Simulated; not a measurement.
# Calculated records

**MgO (Fm-3m):H_O (+1), local modes and isotope shifts**

The cell holds 128 atoms: 64 Mg, 63 O and 1 H. Its edges and angles: a = 11.920 Å, b = 11.920 Å, c = 11.920 Å, α = 60.0°, β = 60.0°, γ = 60.0°. It derives from MgO (space group Fm-3m). Nearest the centre at fractional (0.375, 0.625, 0.375): H52 at 0.00 Å, Mg83 at 2.20 Å, Mg53 at 2.20 Å, Mg85 at 2.20 Å, Mg59 at 2.20 Å, Mg91 at 2.21 Å, Mg61 at 2.21 Å, O44 at 2.95 Å. The cell carries charge +1.

| Item | Value |
| --- | --- |
| method | plane-wave PAW DFT, PBEsol; finite-displacement force constants among the atoms nearest to a defect, the others at rest |
| program | unnamed code |
| settings | cutoff 420 eV, 1×1×1 k-mesh, smearing width 0.01 eV, host energy dense -1237.94 eV/atom, host miss at planned k 0.00675983 eV/atom, planned k 1x1x1 Gamma-centred, sites displaced 7, cell from the host's, relaxed in a run of its own |
| cost | 1 run, 12 min in all on 4 threads of Arm Neoverse V1, shared host (the runs of this entry) |
| notes | The cell carries charge +1 in a uniform background. One k-point samples the zone, so gaps and level spacings can miss the band edges. The program’s warnings: near symmetry operation missed by atoms, structure snapped to symmetry and symmetry narrowed to a group. Limits: harmonic modes at zero temperature, the far atoms held, one cell of 128 atoms sampled at the zone centre, and PBEsol’s own bond lengths, which move frequencies by a few per cent. |
| atoms displaced | 7 |
| highest modes | 947 (3 modes), 437, 402 (3 modes), 374 (3 modes) cm⁻¹ |
| highest mode lies on | H52, share 0.99 |

The highest mode among the displaced atoms lies at 947 cm⁻¹, with a share of 0.99 on H52. More than 3 % above the host's highest zone-centre mode (692 cm⁻¹, from a linear-response run of the host's unit cell, which may be at another functional or a lower cutoff, so it is good to some per cent) lie 947 cm⁻¹ (3 modes, H52). A mode above the host's spectrum can't spread into the crystal, and holding atoms can only lower the highest mode, so that one is local unless the host has higher modes off the zone centre.

[Hosts, paths, dates, database ids (printed as entryN), source tags and the programs' standing remarks are cut or masked in the printed files.]
